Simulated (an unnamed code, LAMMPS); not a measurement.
# Structural relaxation of a frame of liquid 1,3,5-triphenylbenzene from 473 K (84 atoms), part 2 of 3

Wanted: the relaxed structure of a frame of liquid 1,3,5-triphenylbenzene from 473 K (84 atoms) and its electronic structure.

unnamed code; Kohn-Sham DFT, PBE+D3(BJ), PAW (set soft_2), plane waves.

The cell: 48 C and 36 H. The network of contacts between molecules at the start is that of the classical potential that made the cell. The density was typed from a rule of thumb and may lie off the real one at this temperature. The Brillouin zone is sampled at Γ only, in a cell whose shortest periodic width is 10 Å.

So far. Step 3 (Single point at the start): The r.m.s. force component of 1.4 eV/Å and the pressure of 3.6 GPa set the starting point.

**4. Relaxation**

The atoms are relaxed in the fixed cell, aiming at the force tolerance of the input.

Contents of input.yaml:

```yaml
crystal:
  lattice:
    - [9.95972, 0.0, 0.0]
    - [0.0, 9.95972, 0.0]
    - [0.0, 0.0, 9.95972]
  atoms:
    [... the 84 atom lines of step 3 ...]
kpoints:
  mp_grid: { grid: [1, 1, 1] }
hamiltonian:
  xc: pbe
  dispersion: d3bj
scf:
  occupations: { method: fermi_dirac, width: 0.05 }
output:
  forces: true
relax:
  f_tol: 0.05
  max_steps: 200
```

The run is started by

```bash
dft run input.yaml --threads 4 --pin off --max-ram 8192MiB --backend cpu --events-out ev --progress --plain --runs-dir out
```

Numbers of over 12 decimals in the logs are rounded to 6 here.

The program printed:

```text
[...]
Crystal: 84 atoms, lattice volume = 987.965 Å³
Basis set: ecut = 420 eV, 19309 PW (Γ), exchange–correlation on 144×144×144 points (8 copies of the dense FFT grid, shifted against one another)
Bands: 198, of which v1, the nominal top of the filled ones, is band 114 counted from 1 (113 counted from 0)
Symmetry: 1 space group operations
[...]
k-points: 1
[...]
SCF iter   1: F=—  HF=-12615.907690 eV  |F-HF|=—  |Δ(HF+E_count)|=         —  Δρ=3.47e-3  dr2=1.60e-1  ethr=1.77e-3  ⟨swp⟩=6.0  Hψ=908  notcnv=0  defer=46
[...]
SCF iter   6: F=-12615.899390 eV  HF=-12615.899411 eV  |F-HF|=2.03e-5  |Δ(HF+E_count)|=   4.20e-5  Δρ=3.54e-5  dr2=2.12e-5  ethr=2.74e-8  ⟨swp⟩=2.0  Hψ=539  notcnv=0
SCF 1 converged in 6 iterations: F = -12615.899390 eV  dr2 = 2.12e-5
[...]
relax step   1: F+E_penalty+E_count = -12615.89939036 eV  Δ(F+E_penalty+E_count) = +0.000e0 eV  max|allowed force component| = 5.098e0 eV/Å  Δτ_max = 0.0000 Å  (6 SCF iters, dr2 threshold 6.25e-5 eV, accepted)
[...]
relax step   2: F+E_penalty+E_count = -12621.09665542 eV  Δ(F+E_penalty+E_count) = -5.197e0 eV  max|allowed force component| = 2.365e0 eV/Å  Δτ_max = 0.1948 Å  (6 SCF iters, dr2 threshold 1.00e-4 eV, accepted)
[...]
relax step   3: F+E_penalty+E_count = -12622.03068480 eV  Δ(F+E_penalty+E_count) = -9.340e-1 eV  max|allowed force component| = 6.732e-1 eV/Å  Δτ_max = 0.1937 Å  (6 SCF iters, dr2 threshold 1.00e-4 eV, accepted)
relax step   4: F+E_penalty+E_count = -12622.24384526 eV  Δ(F+E_penalty+E_count) = -2.132e-1 eV  max|allowed force component| = 1.925e-1 eV/Å  Δτ_max = 0.2000 Å  (6 SCF iters, dr2 threshold 3.67e-5 eV, accepted)
relax step   5: F+E_penalty+E_count = -12622.31279686 eV  Δ(F+E_penalty+E_count) = -6.895e-2 eV  max|allowed force component| = 9.884e-2 eV/Å  Δτ_max = 0.1946 Å  (7 SCF iters, dr2 threshold 3.00e-6 eV, accepted)
relax step   6: F+E_penalty+E_count = -12622.34955073 eV  Δ(F+E_penalty+E_count) = -3.675e-2 eV  max|allowed force component| = 1.506e-1 eV/Å  Δτ_max = 0.1951 Å  (9 SCF iters, accepted)
relax step   7: F+E_penalty+E_count = -12622.37542230 eV  Δ(F+E_penalty+E_count) = -2.587e-2 eV  max|allowed force component| = 1.618e-1 eV/Å  Δτ_max = 0.1933 Å  (7 SCF iters, dr2 threshold 5.98e-6 eV, accepted)
relax step   8: F+E_penalty+E_count = -12622.38944368 eV  Δ(F+E_penalty+E_count) = -1.402e-2 eV  max|allowed force component| = 1.900e-1 eV/Å  Δτ_max = 0.1791 Å  (6 SCF iters, dr2 threshold 2.62e-5 eV, accepted)
relax step   9: F+E_penalty+E_count = -12622.40183244 eV  Δ(F+E_penalty+E_count) = -1.239e-2 eV  max|allowed force component| = 1.222e-1 eV/Å  Δτ_max = 0.1017 Å  (5 SCF iters, dr2 threshold 3.61e-5 eV, accepted)
relax step  10: F+E_penalty+E_count = -12622.41009739 eV  Δ(F+E_penalty+E_count) = -8.265e-3 eV  max|allowed force component| = 2.548e-2 eV/Å  Δτ_max = 0.1296 Å  (6 SCF iters, dr2 threshold 6.19e-6 eV, accepted)
relax step  11: F+E_penalty+E_count = -12622.41009835 eV  Δ(F+E_penalty+E_count) = -9.593e-7 eV  max|allowed force component| = 2.554e-2 eV/Å  Δτ_max = 0.0000 Å  (4 SCF iters, accepted)
relax step  12: F+E_penalty+E_count = -12622.41398843 eV  Δ(F+E_penalty+E_count) = -3.890e-3 eV  max|allowed force component| = 3.559e-2 eV/Å  Δτ_max = 0.1316 Å  (8 SCF iters, accepted)
relax step  13: F+E_penalty+E_count = -12622.41581851 eV  Δ(F+E_penalty+E_count) = -1.830e-3 eV  max|allowed force component| = 6.572e-2 eV/Å  Δτ_max = 0.1051 Å  (8 SCF iters, accepted)
relax step  14: F+E_penalty+E_count = -12622.41724865 eV  Δ(F+E_penalty+E_count) = -1.430e-3 eV  max|allowed force component| = 3.693e-2 eV/Å  Δτ_max = 0.0247 Å  (5 SCF iters, dr2 threshold 4.32e-6 eV, accepted)
relax step  15: F+E_penalty+E_count = -12622.41724955 eV  Δ(F+E_penalty+E_count) = -9.026e-7 eV  max|allowed force component| = 3.678e-2 eV/Å  Δτ_max = 0.0000 Å  (4 SCF iters, accepted)
[...]
relax step  16: F+E_penalty+E_count = -12622.41867488 eV  Δ(F+E_penalty+E_count) = -1.425e-3 eV  max|allowed force component| = 4.189e-2 eV/Å  Δτ_max = 0.0535 Å  (8 SCF iters, accepted)
SCF converged after 8 iterations
Free energy (F): -12622.418675 eV
[...]
Internal energy: -12622.418675 eV  (E = F + TS)
E sigma→0 (E₀):  -12622.418675 eV
Fermi energy:    1.348054 eV
[...]
--- Forces (eV/Å), atoms counted from 1 ---
  atom   1  C     -0.00579994    -0.00286569     0.00435297
  atom   2  C      0.00620119    -0.00164097    -0.00257772
  atom   3  C     -0.00241432     0.00236186    -0.00297009
  atom   4  C     -0.00118290     0.00059386     0.00436091
  atom   5  C     -0.00023171     0.00337725    -0.00173837
  atom   6  C     -0.00270311    -0.00348583    -0.00370190
  atom   7  C      0.00340981     0.00034574    -0.00043031
  atom   8  C      0.00141860     0.00043972     0.00459252
  atom   9  C      0.00533388    -0.00393752    -0.00196404
  atom  10  C     -0.00768304    -0.00016911    -0.01451343
  atom  11  C      0.01460641     0.00019987     0.00898806
  atom  12  C      0.02042010    -0.00415006    -0.00207724
  atom  13  C     -0.00362410     0.00855956     0.01895966
  atom  14  C     -0.01350621    -0.00615028    -0.01200016
[...]
atom  83  H     -0.00136624     0.00194426    -0.00251099
  atom  84  H      0.00078869    -0.00091925    -0.00014599
  max |Σ_I F_I| component: 7.14e-5 eV/Å
--- Relaxed structure (16 steps of the walk, 16 accepted, 0 SCFs on fresh bases) ---
  F+E_penalty+E_count = -12622.41867488 eV   max|allowed force component| = 4.189e-2 eV/Å
  atoms:
    - { symbol: C, position: [0.211379, 0.844194, 0.905505] }
    - { symbol: C, position: [0.297267, 0.938211, 0.847353] }
    - { symbol: C, position: [0.286869, 0.073827, 0.880777] }
    - { symbol: C, position: [0.188702, 0.115117, 0.971703] }
[...]
- { symbol: H, position: [0.461080, 0.260354, 0.331142] }
```

The job ended after 23 s (4 threads of AMD EPYC 9R45, shared host; peak memory 1 GiB; 83 s of CPU time).

Relaxation path:

```
step  energy less that of the first step (eV)  largest force component (eV/Å)
   1                                   0.0000                          5.0983
   2                                  -5.1973                          2.3653
   3                                  -6.1313                          0.6732
   4                                  -6.3445                          0.1925
   5                                  -6.4134                          0.0988
   6                                  -6.4502                          0.1506
   7                                  -6.4760                          0.1618
   8                                  -6.4901                          0.1900
   9                                  -6.5024                          0.1222
  10                                  -6.5107                          0.0255
  11                                  -6.5107                          0.0255
  12                                  -6.5146                          0.0356
  13                                  -6.5164                          0.0657
  14                                  -6.5179                          0.0369
  15                                  -6.5179                          0.0368
  16                                  -6.5193                          0.0419
```

The atoms that moved most (Å):

```
atom      dx      dy      dz  length
 H77  -0.149   0.415   1.208   1.286
 H76   0.038   0.345   1.198   1.247
 H34  -0.559  -1.024  -0.439   1.247
 H35  -0.146  -1.041  -0.491   1.160
 H32  -0.344   0.760  -0.028   0.834
 H74   0.335  -0.093  -0.723   0.802
 C14  -0.369  -0.579  -0.377   0.783
 H83   0.297   0.515   0.495   0.774
```

The relaxation changed the energy by -77.6 meV/atom, and atoms moved by 0.50 Å r.m.s., 1.3 Å at most.

**5. Structure statistics after relaxation**

Bonds before and after, by the cutoffs listed below:

```
pair  bonds before  bonds after  mean before (Å)  mean after (Å)  spread before (Å)  spread after (Å)
 C-C            54           54            1.404           1.408              0.044             0.026
 C-H            36           36            1.068           1.090              0.041             0.001
```

Density 1.03 g/cm³, 11.76 Å³ an atom.

Pair distribution functions g(r), in bins of 0.2 Å:

```
r (Å)  total   C-C   C-H   H-H
 1.00   3.47  0.00  7.10  0.00
 1.20   0.00  0.00  0.00  0.00
 1.40   3.04  9.33  0.00  0.00
 1.60   0.00  0.00  0.00  0.00
 1.80   0.00  0.00  0.00  0.00
 2.00   0.03  0.00  0.00  0.15
 2.20   1.86  0.00  3.48  0.85
 2.40   1.51  3.00  0.00  2.90
 2.60   0.71  1.07  0.36  1.01
 2.80   1.15  1.05  1.34  0.85
 3.00   0.53  0.41  0.58  0.61
 3.20   0.47  0.03  0.68  0.65
 3.40   1.25  0.09  2.13  0.99
 3.60   0.73  0.63  0.79  0.79
 3.80   1.25  1.36  1.37  0.71
 4.00   0.98  0.77  1.24  0.69
 4.20   0.89  0.83  0.86  1.06
 4.40   1.19  1.27  0.75  2.21
 4.60   1.03  0.89  1.09  1.12
 4.80   0.95  1.03  0.92  0.87
```

Bonds by pair of elements; cutoffs follow the first minimum of g(r), held within bounds set by covalent radii, and pairs that aren't listed don't count as bonded:

```
pair A-B  cutoff (Å)  bonds  mean length (Å)  spread (Å)  shortest (Å)  B about A  A about B
     C-C        1.85     54             1.41       0.026          1.39       2.25       2.25
     C-H        1.34     36             1.09       0.001          1.09       0.75          1
```

How many atoms have how many bonded neighbours:

```
element  mean   1   3
      C     3   0  48
      H     1  36   0
```

Bond angles, per cent of each kind in bins of 5°:

```
angle (°)  C-C-H  C-C-C
  115–120   66.7   29.2
  120–125   33.3   70.8
```

Bond angles (no mean is given where the spread exceeds 20°):

```
angle  count  mean (°)  spread (°)
C-C-H     72       120         0.5
C-C-C     72       120         1.1
```

Rings of the network by King's shortest-path rule, up to 12 atoms, one path for each pair of neighbours; H, halogens, alkali and alkaline-earth atoms are left out, and the last column divides by all other atoms, bonded or not:

```
ring size (atoms)  rings  per network atom
                6      8             0.167
```

Counting bonds as in the table, all C atoms have 3 and all H atoms have 1 bonded neighbour. The C-C-H angle averages 120° with a spread of 0.5°. All rings counted have 6 atoms.

(Continued in part 3 of 3.)

[Logs are printed without paths, hosts, clocks, repeated set-up lines and the standing remarks that a program may print on its own settings, such as how far it seeks lower states.]

[Hosts, paths, dates, database ids (printed as entryN), source tags and the programs' standing remarks are cut or masked in the printed files.]
